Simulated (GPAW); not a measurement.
**Ta/1 ML Cr on Ta(110), 2 substrate layers: which magnetic order is lowest**

A self-consistent run ends on one state, which hangs on the start. Several orders of Ta/1 ML Cr on Ta(110), 2 substrate layers are started in GPAW and their energies compared.

Method: LDA; plane waves with GPAW's PAW setups, scalar-relativistic, in GPAW 26.7.0.

## 1. Starting point

The cell holds 4 atoms: 3 Ta and 1 Cr. Cell: a = 2.860 Å, b = 2.860 Å, c = 20.633 Å, α = 90.0°, β = 90.0°, γ = 109.5°. pseudomorphic film on the substrate's lattice, hard-sphere layer spacings, unrelaxed, 14 A of vacuum. Vacuum lies along c.

The settings of this session are not all sound (see the inputs), so it shows what such settings give, not the properties of the crystal.

## 2. Run 1 (ferro +)

Parallel moments need no larger cell; this start tests for a ferromagnetic state only.

order1.py

```python
import json
import numpy as np
from ase import Atoms
from ase.parallel import paropen, parprint
from gpaw import GPAW

atoms = Atoms(['Ta', 'Ta', 'Cr', 'Ta'],
    cell=[[1.65128, -2.335263, 0.0],
         [1.65128, 2.335263, 0.0],
         [0.0, 0.0, 20.633005]],
    scaled_positions=[[0.0, 0.0, 0.339262],
         [0.5, 0.5, 0.452443],
         [0.0, 0.0, 0.55659],
         [0.5, 0.5, 0.660738]],
    pbc=True,
    magmoms=[0.0, 0.0, 2.5, 0.0])
atoms.calc = GPAW(mode={'name': 'pw', 'ecut': 550},
    xc='LDA',
    kpts={'size': (6, 6, 1), 'gamma': True},
    occupations={'name': 'methfessel-paxton', 'width': 0.1},
    convergence={'density': 1e-05, 'energy': 1e-05},
    maxiter=200,
    symmetry={'tolerance': 1e-4},
    txt='order1.txt')
e = atoms.get_potential_energy(force_consistent=True)
res = {'free_energy': e, 'energy_sigma0': atoms.get_potential_energy(), 'fermi_energy': atoms.calc.get_fermi_level()}
res['moments'] = atoms.get_magnetic_moments().tolist()
res['total'] = atoms.get_magnetic_moment()
parprint('site moments (muB):', np.round(res['moments'], 3))
parprint(f"total moment: {res['total']:.3f} muB")
parprint(f'free energy: {e:.6f} eV')
atoms.calc.write('order1.gpw')
n = atoms.calc.get_pseudo_density()
up, down = (atoms.calc.get_pseudo_density(spin=i) for i in (0, 1))
np.savez('grids.npz', density=n, spin=up - down)
with paropen('results.json', 'w') as f:
    json.dump(res, f)
```

The run is started by

```sh
> OMP_NUM_THREADS=1 mpirun -n 2 gpaw python order1.py > order1.log
```

Numbers of over 12 decimals in the logs are rounded to 6 here.

The program printed:

```text
site moments (muB): [0. 0. 0. 0.]
total moment: 0.001 muB
free energy: -39.755616 eV

--- order1.txt ---
Input parameters:
  mode=PW(ecut=550),
  convergence={'density': 1e-05, 'energy': 1e-05},
  kpts=MonkhorstPack(size=(6, 6, 1), gamma=True),
  maxiter=200,
  occupations=Occupations(name='methfessel-paxton', width=0.1),
  symmetry=Symmetry(tolerance=0.0001),
  xc=XC(name='LDA')

Diagonalizing LCAO Hamiltonian
Converting LCAO to pw mode

           Ta

       Cr

           Ta

       Ta

Atoms  # Å, Bohr magnetons
|   | symbol |        x |        y |         z |    initial magnetic moments |
|---|--------|----------|----------|-----------|-----------------------------|
| 0 |     Ta | 0.000000 | 0.000000 |  6.999995 | ( 0.0000,  0.0000,  0.0000) |
| 1 |     Ta | 1.651280 | 0.000000 |  9.335259 | ( 0.0000,  0.0000,  0.0000) |
| 2 |     Cr | 0.000000 | 0.000000 | 11.484124 | ( 0.0000,  0.0000,  2.5000) |
| 3 |     Ta | 1.651280 | 0.000000 | 13.633010 | ( 0.0000,  0.0000,  0.0000) |

Unit cell  # Å
| periodic |        x |         y |         z |   lengths |     angles |
|----------|----------|-----------|-----------|-----------|------------|
|      yes | 1.651280 | -2.335263 |  0.000000 |  2.860101 |  90.000000 |
|      yes | 1.651280 |  2.335263 |  0.000000 |  2.860101 |  90.000000 |
|      yes | 0.000000 |  0.000000 | 20.633005 | 20.633005 | 109.471231 |

Number of symmetries: 4

BZ-sampling:
  Number of BZ points: 36
  Number of IBZ points: 13

  Monkhorst-Pack size: [6, 6, 1]
  Monkhorst-Pack shift: [0.083333, 0.083333, 0.0]

K-points  # in reciprocal-cell coordinates
|     |                                coordinates |     weight |
|-----|--------------------------------------------|------------|
|   0 | (  0.00000000,   0.00000000,   0.00000000) | 0.02777778 |
|   1 | (  0.16666667,  -0.16666667,   0.00000000) | 0.05555556 |
|   2 | (  0.16666667,   0.00000000,   0.00000000) | 0.11111111 |
|   3 | (  0.16666667,   0.16666667,   0.00000000) | 0.05555556 |
|   4 | (  0.33333333,  -0.33333333,   0.00000000) | 0.05555556 |
|   5 | (  0.33333333,  -0.16666667,   0.00000000) | 0.11111111 |
|   6 | (  0.33333333,   0.00000000,   0.00000000) | 0.11111111 |
|   7 | (  0.33333333,   0.16666667,   0.00000000) | 0.11111111 |
|   8 | (  0.33333333,   0.33333333,   0.00000000) | 0.05555556 |
|   9 | (  0.50000000,   0.00000000,   0.00000000) | 0.05555556 |
| ... |                                            |            |
|  12 | (  0.50000000,   0.50000000,   0.00000000) | 0.02777778 |

Plane wave coefficients: 4721
Cutoff: 550.0 eV

Spin-components: 2 (collinear spins)
Bands:           33
Projectors:      24
Spin-degeneracy: 1
Datatype:        complex128

Parallelization:
  kpt:    2
  domain: 1
  band:   1

Density:
  Valence electrons: 45.0
  Components: 2
  Grid points: [ 16  16 112]
  Charge: 0.0  # |e|

Potential:
  Grid points: [ 16  16 112]

species:
  Ta:
    name:    Tantalum
    Z:       73.0
    valence: 13
    core:    60
    charge:  0.0  # [|e|]
    compensation charges:
      type: gauss
      rc: 0.42  # [Å]
      lmax: 2
    cutoffs:
      filter: 2.36  # [Å]
      core: 3.45  # [Å]
    projectors
    | kind |    occ | energy [eV] | rcut [Å] |
    |------|--------|-------------|----------|
    |   5s |  2.000 |     -72.979 |    1.365 |
    |   6s |  2.000 |      -5.599 |    1.365 |
    |   5p |  6.000 |     -39.590 |    1.349 |
    |   6p |  0.000 |      -1.483 |    1.349 |
    |   5d |  3.000 |      -3.794 |    1.307 |
    |    d |        |      23.417 |    1.307 |

    Using partial waves for Ta as LCAO basis

  Cr:
    name:    Chromium
    Z:       24.0
    valence: 6
    core:    18
    charge:  0.0  # [|e|]
    compensation charges:
      type: gauss
      rc: 0.35  # [Å]
      lmax: 2
    cutoffs:
      filter: 2.14  # [Å]
      core: 3.04  # [Å]
    projectors
    | kind |    occ | energy [eV] | rcut [Å] |
    |------|--------|-------------|----------|
    |   4s |  1.000 |      -4.191 |    1.164 |
    |   4p |  0.000 |      -1.079 |    1.217 |
    |   3d |  5.000 |      -3.128 |    1.111 |
    |    s |        |      23.021 |    1.164 |
    |    p |        |      26.132 |    1.217 |
    |    d |        |      24.083 |    1.111 |

    Using partial waves for Cr as LCAO basis

Reference energy: -1300293.642107  # eV

eigensolver:
  PPCG
  Converge bands: occupied
  niter=2

density mixing:
  MSR1-Mixer
  Pratt-step length: 0.05
  Maximum mixing coefficient: 0.75
  Old densities: 10
  SVD Regularization: 0.005
  Good broyden scale: 1.0
  Trust region scale: 1.0
  Backstep threshold: 4.0
  History deletion threshold: 6.0
  Fourier metric: weight=20.0, sigma=0.015

occupation numbers:
  Methfessel-Paxton:
    width: 0.1000  # eV
    order: 0

poisson solver:
  ecut: 4400.0  # eV

xc functional:
  name: None

convergence criteria:
- Maximum integral of absolute [dens]ity change: 1e-05 electrons / valence electron
- Maximum [total energy] change in last 3 cyles: 1e-05 eV / valence electron
- Maximum integral of absolute [eigenst]ate change: 4e-08 eV^2 / valence electron
maximum number of iterations: 200

SCF iterations
|iter     |      energy | eigst |  dens |  magmom |
|---------|-------------|-------|-------|---------|
|iter:   1|       0s |  -46.209654 | +0.07 |       |  +2.4894|
|iter:   2|       4s |  -48.969172 | +0.04 | -0.69 |  +2.4139|
|iter:   3|       8s |  -40.512924 | -0.62 | -0.69 |  +2.4171|
|iter:   4|      13s |  -40.297213 | -1.96 | -0.97 |  +2.3639|
|iter:   5|      17s |  -42.005206 | -0.78 | -1.01 |  +1.9025|
|iter:   6|      21s |  -39.903522 | -1.25 | -0.89 |  +1.9011|
|iter:   7|      26s |  -39.613205 | -1.93 | -1.18 |  +1.6999|
|iter:   8|      30s |  -39.708745 | -1.98 | -1.38 |  +1.3650|
|iter:   9|      35s |  -39.709409 | -2.09 | -1.35 |  +1.1241|
|iter:  10|      39s |  -39.696254 | -2.53 | -1.52 |  +0.8441|
[... 13 iterations left out ...]
|iter:  24|     100s |  -39.738963c| -5.76 | -3.33 |  +0.0015|
|iter:  25|     105s |  -39.738963c| -6.20 | -3.86 |  +0.0029|
|iter:  26|     109s |  -39.738963c| -6.43 | -3.98 |  +0.0031|
|iter:  27|     113s |  -39.738966c| -6.62 | -4.18 |  +0.0032|
|iter:  28|     118s |  -39.738963c| -6.68 | -3.93 |  +0.0031|
|iter:  29|     122s |  -39.738965c| -6.87 | -4.16 |  +0.0026|
|iter:  30|     127s |  -39.738964c| -7.08 | -4.22 |  +0.0024|
|iter:  31|     131s |  -39.738964c| -7.37 | -4.23 |  +0.0016|
|iter:  32|     134s |  -39.738964c| -7.54c| -4.70 |  +0.0009|
|iter:  33|     137s |  -39.738964c| -7.67c| -5.01c|  +0.0005|

Converged in 33 steps
Energy contributions relative to reference atoms: (reference = -1300293.642107)

Energy contributions:
  Kinetic:         -36.477167
  Coulomb:          23.688661
  Zero:             -0.758454
  External:          0.000000
  Xc:              -26.175352
  Entropy:          -0.033305
  Spinorbit:         0.000000
  ----------------------------
  Free energy:     -39.755616
  Extrapolated:    -39.738964

dipole moment: (-20.077911, 0.000000, 0.008550)  # |e|*Ang

Total magnetic moment: (0.000000, 0.000000, 0.000528)

Local magnetic moments
|        x |        y |        z |
|----------|----------|----------|
| 0.000000 | 0.000000 | 0.000215 |  # Ta   0
| 0.000000 | 0.000000 | 0.000046 |  # Ta   1
| 0.000000 | 0.000000 | 0.000013 |  # Cr   2
| 0.000000 | 0.000000 | 0.000047 |  # Ta   3

Fermi level: 1.955
Eigenvalues  # (at kpt = [0.000, 0.000, 0.000])
| band index |      eig [eV] | occ [0-1] |      eig [eV] | occ [0-1] |
|------------|---------------|-----------|---------------|-----------|
|          0 |       -65.546 |     1.000 |       -65.546 |     1.000 |
|        ... |               |           |               |           |
|         14 |        -2.929 |     1.000 |        -2.929 |     1.000 |
|         15 |        -1.651 |     1.000 |        -1.651 |     1.000 |
|         16 |         0.462 |     1.000 |         0.463 |     1.000 |
|         17 |         0.891 |     1.000 |         0.891 |     1.000 |
|         18 |         1.493 |     1.000 |         1.493 |     1.000 |
|         19 |         1.541 |     1.000 |         1.541 |     1.000 |
|         20 |         1.742 |     0.999 |         1.742 |     0.999 |
|         21 |         1.818 |     0.973 |         1.818 |     0.973 |
|         22 |         2.027 |     0.153 |         2.027 |     0.153 |
|         23 |         2.139 |     0.005 |         2.139 |     0.005 |
|         24 |         2.270 |     0.000 |         2.270 |     0.000 |
|         25 |         2.803 |     0.000 |         2.803 |     0.000 |
|         26 |         3.057 |     0.000 |         3.057 |     0.000 |
|         27 |         3.495 |     0.000 |         3.495 |     0.000 |
|         28 |         4.012 |     0.000 |         4.013 |     0.000 |
|         29 |         5.126 |     0.000 |         5.126 |     0.000 |
|        ... |               |           |               |           |
|         32 |         5.853 |     0.000 |         6.636 |     0.000 |

No gap
No difference between direct/indirect transitions
```

Wall time 2.5 min (2 MPI ranks of Arm Neoverse N1, shared host); peak memory 0.53 GiB.

Spin moment in the augmentation sphere by atom:

| atom | spin moment in the augmentation sphere (μB) |
| --- | --- |
| Ta1 | 0.0002 |
| Ta2 | 0.0000 |
| Cr3 | 0.0000 |
| Ta4 | 0.0000 |

This step gave:

| Quantity | Value |
| --- | --- |
| final state | non-magnetic |

After 33 cycles the seed has died away: no moment is left.

## 3. Order 2, typed as antiferro q=(1/2,1/2,0) +-

An opposed order shows whether the pairs that it reverses prefer unlike signs.

This order needs a doubled cell of 8 atoms. Its mesh is chosen so that both cells sample the same points.

order2.py is the script of step 2 with these lines changed:

```diff
@@ -6,15 +6,19 @@
 
-atoms = Atoms(['Ta', 'Ta', 'Cr', 'Ta'],
-    cell=[[1.65128, -2.335263, 0.0],
-         [1.65128, 2.335263, 0.0],
+atoms = Atoms(['Ta', 'Ta', 'Ta', 'Ta', 'Cr', 'Cr', 'Ta', 'Ta'],
+    cell=[[3.30256, -4.670526, 0.0],
+         [3.30256, 0.0, 0.0],
          [0.0, 0.0, 20.633005]],
     scaled_positions=[[0.0, 0.0, 0.339262],
+         [0.5, 0.0, 0.339262],
+         [0.0, 0.5, 0.452443],
          [0.5, 0.5, 0.452443],
          [0.0, 0.0, 0.55659],
+         [0.5, 0.0, 0.55659],
+         [0.0, 0.5, 0.660738],
          [0.5, 0.5, 0.660738]],
     pbc=True,
-    magmoms=[0.0, 0.0, 2.5, 0.0])
+    magmoms=[0.0, 0.0, 0.0, 0.0, 2.5, -2.5, 0.0, 0.0])
 atoms.calc = GPAW(mode={'name': 'pw', 'ecut': 550},
     xc='LDA',
-    kpts={'size': (6, 6, 1), 'gamma': True},
+    kpts={'size': (3, 6, 1), 'gamma': True},
     occupations={'name': 'methfessel-paxton', 'width': 0.1},
@@ -23,3 +27,3 @@
     symmetry={'tolerance': 1e-4},
-    txt='order1.txt')
+    txt='order2.txt')
 e = atoms.get_potential_energy(force_consistent=True)
@@ -31,3 +35,3 @@
 parprint(f'free energy: {e:.6f} eV')
-atoms.calc.write('order1.gpw')
+atoms.calc.write('order2.gpw')
 n = atoms.calc.get_pseudo_density()
```

The run is started by

```sh
> OMP_NUM_THREADS=1 mpirun -n 2 gpaw python order2.py > order2.log
```

The program printed:

```text
Input parameters:
  mode=PW(ecut=550),
  convergence={'density': 1e-05, 'energy': 1e-05},
  kpts=MonkhorstPack(size=(3, 6, 1), gamma=True),
  maxiter=200,
  occupations=Occupations(name='methfessel-paxton', width=0.1),
  symmetry=Symmetry(tolerance=0.0001),
  xc=XC(name='LDA')

Diagonalizing LCAO Hamiltonian
Converting LCAO to pw mode

             Ta
               Ta
         Cr

           Cr
             Ta
               Ta

         Ta
           Ta

Atoms  # Å, Bohr magnetons
|   | symbol |        x |         y |         z |    initial magnetic moments |
|---|--------|----------|-----------|-----------|-----------------------------|
| 0 |     Ta | 0.000000 |  0.000000 |  6.999995 | ( 0.0000,  0.0000,  0.0000) |
| 1 |     Ta | 1.651280 | -2.335263 |  6.999995 | ( 0.0000,  0.0000,  0.0000) |
| 2 |     Ta | 1.651280 |  0.000000 |  9.335259 | ( 0.0000,  0.0000,  0.0000) |
| 3 |     Ta | 3.302560 | -2.335263 |  9.335259 | ( 0.0000,  0.0000,  0.0000) |
| 4 |     Cr | 0.000000 |  0.000000 | 11.484124 | ( 0.0000,  0.0000,  2.5000) |
| 5 |     Cr | 1.651280 | -2.335263 | 11.484124 | ( 0.0000,  0.0000, -2.5000) |
| 6 |     Ta | 1.651280 |  0.000000 | 13.633010 | ( 0.0000,  0.0000,  0.0000) |
| 7 |     Ta | 3.302560 | -2.335263 | 13.633010 | ( 0.0000,  0.0000,  0.0000) |

Number of symmetries: 2

BZ-sampling:
  Number of BZ points: 18
  Number of IBZ points: 10

  Monkhorst-Pack size: [3, 6, 1]
  Monkhorst-Pack shift: [0.0, 0.083333, 0.0]

Plane wave coefficients: 9364
Cutoff: 550.0 eV

Spin-components: 2 (collinear spins)
Bands:           58
Projectors:      48
Spin-degeneracy: 1
Datatype:        complex128

Parallelization:
  kpt:    2
  domain: 1
  band:   1

Density:
  Valence electrons: 90.0
  Components: 2
  Grid points: [ 32  18 112]
  Charge: 0.0  # |e|

Potential:
  Grid points: [ 32  18 112]

[... setups left out ...]
Reference energy: -2600587.284214  # eV

convergence criteria:
- Maximum integral of absolute [dens]ity change: 1e-05 electrons / valence electron
- Maximum [total energy] change in last 3 cyles: 1e-05 eV / valence electron
- Maximum integral of absolute [eigenst]ate change: 4e-08 eV^2 / valence electron
maximum number of iterations: 200

SCF iterations
|iter     |      energy | eigst |  dens |  magmom |
|---------|-------------|-------|-------|---------|
|iter:   1|       0s |  -92.657241 | +0.21 |       |  +0.0000|
|iter:   2|      16s |  -96.921041 | +0.49 | -0.70 |  -0.0000|
|iter:   3|      33s |  -81.261995 | -0.24 | -0.74 |  -0.0000|
|iter:   4|      49s |  -81.010276 | -1.23 | -1.06 |  -0.0000|
|iter:   5|      66s |  -85.559574 | -0.35 | -1.10 |  +0.0000|
|iter:   6|      83s |  -80.648645 | -0.49 | -0.88 |  -0.0000|
|iter:   7|      99s |  -79.655204 | -1.23 | -1.19 |  +0.0000|
|iter:   8|     116s |  -79.929312 | -1.34 | -1.42 |  +0.0000|
|iter:   9|     132s |  -79.435918 | -1.66 | -1.38 |  +0.0000|
|iter:  10|     149s |  -79.440907 | -2.37 | -1.78 |  +0.0000|
[... 35 iterations left out ...]
|iter:  46|     745s |  -79.478584 | -5.51 | -3.87 |  +0.0002|
|iter:  47|     762s |  -79.478575c| -6.06 | -4.12 |  +0.0001|
|iter:  48|     778s |  -79.478849c| -4.99 | -3.99 |  +0.0001|
|iter:  49|     795s |  -79.478592c| -5.59 | -3.09 |  +0.0001|
|iter:  50|     811s |  -79.478557c| -5.80 | -3.62 |  +0.0001|
|iter:  51|     828s |  -79.478556c| -6.47 | -4.15 |  +0.0001|
|iter:  52|     844s |  -79.478557c| -6.46 | -4.01 |  +0.0001|
|iter:  53|     861s |  -79.478547c| -6.49 | -4.00 |  +0.0001|
|iter:  54|     877s |  -79.478547c| -7.30 | -4.52 |  +0.0001|
|iter:  55|     890s |  -79.478550c| -7.46c| -4.86 |  +0.0001|
```

The job ended after 15 min (2 MPI ranks; peak memory 0.87 GiB).

The run was cut off at its time limit.

It was cut off while still iterating. More time helps where the residual falls; where it has stalled, the mixing must change.

## 4. Order 3, typed as antiferro q=(0,1/2,0) +-

Another pattern of signs weighs the neighbour shells otherwise.

This order needs a doubled cell of 8 atoms. Its mesh is chosen so that both cells sample the same points.

order3.py

```python
import json
import numpy as np
from ase import Atoms
from ase.parallel import paropen, parprint
from gpaw import GPAW

atoms = Atoms(['Ta', 'Ta', 'Ta', 'Ta', 'Cr', 'Cr', 'Ta', 'Ta'],
    cell=[[1.65128, -2.335263, 0.0],
         [3.30256, 4.670526, 0.0],
         [0.0, 0.0, 20.633005]],
    scaled_positions=[[0.0, 0.0, 0.339262],
         [0.0, 0.5, 0.339262],
         [0.5, 0.25, 0.452443],
         [0.5, 0.75, 0.452443],
         [0.0, 0.0, 0.55659],
         [0.0, 0.5, 0.55659],
         [0.5, 0.25, 0.660738],
         [0.5, 0.75, 0.660738]],
    pbc=True,
    magmoms=[0.0, 0.0, 0.0, 0.0, 2.5, -2.5, 0.0, 0.0])
atoms.calc = GPAW(mode={'name': 'pw', 'ecut': 550},
    xc='LDA',
    kpts={'size': (6, 3, 1), 'gamma': True},
    occupations={'name': 'methfessel-paxton', 'width': 0.1},
    convergence={'density': 1e-05, 'energy': 1e-05},
    maxiter=200,
    symmetry={'tolerance': 1e-4},
    txt='order3.txt')
e = atoms.get_potential_energy(force_consistent=True)
res = {'free_energy': e, 'energy_sigma0': atoms.get_potential_energy(), 'fermi_energy': atoms.calc.get_fermi_level()}
res['moments'] = atoms.get_magnetic_moments().tolist()
res['total'] = atoms.get_magnetic_moment()
parprint('site moments (muB):', np.round(res['moments'], 3))
parprint(f"total moment: {res['total']:.3f} muB")
parprint(f'free energy: {e:.6f} eV')
atoms.calc.write('order3.gpw')
with paropen('results.json', 'w') as f:
    json.dump(res, f)
```

The run is started by

```sh
> OMP_NUM_THREADS=1 mpirun -n 2 gpaw python order3.py > order3.log
```

The program printed:

```text
site moments (muB): [-0.  0.  0.  0.  0. -0.  0.  0.]
total moment: -0.000 muB
free energy: -79.511232 eV

--- order3.txt ---
Input parameters:
  mode=PW(ecut=550),
  convergence={'density': 1e-05, 'energy': 1e-05},
  kpts=MonkhorstPack(size=(6, 3, 1), gamma=True),
  maxiter=200,
  occupations=Occupations(name='methfessel-paxton', width=0.1),
  symmetry=Symmetry(tolerance=0.0001),
  xc=XC(name='LDA')

[...]
|         39 |         1.493 |     1.000 |         1.493 |     1.000 |
[...]
|         49 |         2.904 |     0.000 |         2.904 |     0.000 |
|         50 |         3.057 |     0.000 |         3.057 |     0.000 |
|         51 |         3.279 |     0.000 |         3.279 |     0.000 |
|        ... |               |           |               |           |
|         57 |         5.310 |     0.000 |         5.310 |     0.000 |

No gap
No difference between direct/indirect transitions

[key lines of the parts left out:]
Free energy:     -79.511232
Converged in 43 steps
dipole moment: (-20.077923, -28.394513, 0.017108)  # |e|*Ang
Fermi level: 1.955
```

Elapsed: 9.9 min, on 2 MPI ranks; peak memory 0.84 GiB; 20 min of CPU time.

Spin moment in the augmentation sphere by atom:

```csv
atom,spin moment in the augmentation sphere (μB)
Ta1,0.0000
Ta2,0.0000
Ta3,0.0000
Ta4,0.0000
Cr5,0.0002
Cr6,-0.0002
Ta7,0.0000
Ta8,0.0000
```

Read from the output:

```
final state : non-magnetic
```

It ends in the same state without moments as the first start; the 1.2e-6 meV between them is numerical noise.

(Continued in part 2 of 2.)

[Logs and program files are shortened in this print: banners, set-up blocks, solver, clock and traceback lines can be left out without a mark of their own.]

[Logs are printed without paths, hosts, clocks, repeated set-up lines and the standing remarks that a program may print on its own settings, such as how far it seeks lower states.]

[Hosts, paths, dates, database ids (printed as entryN), source tags and the programs' standing remarks are cut or masked in the printed files.]

[Where a cell is said to come from a database of computed structures, the database is the Materials Project.]
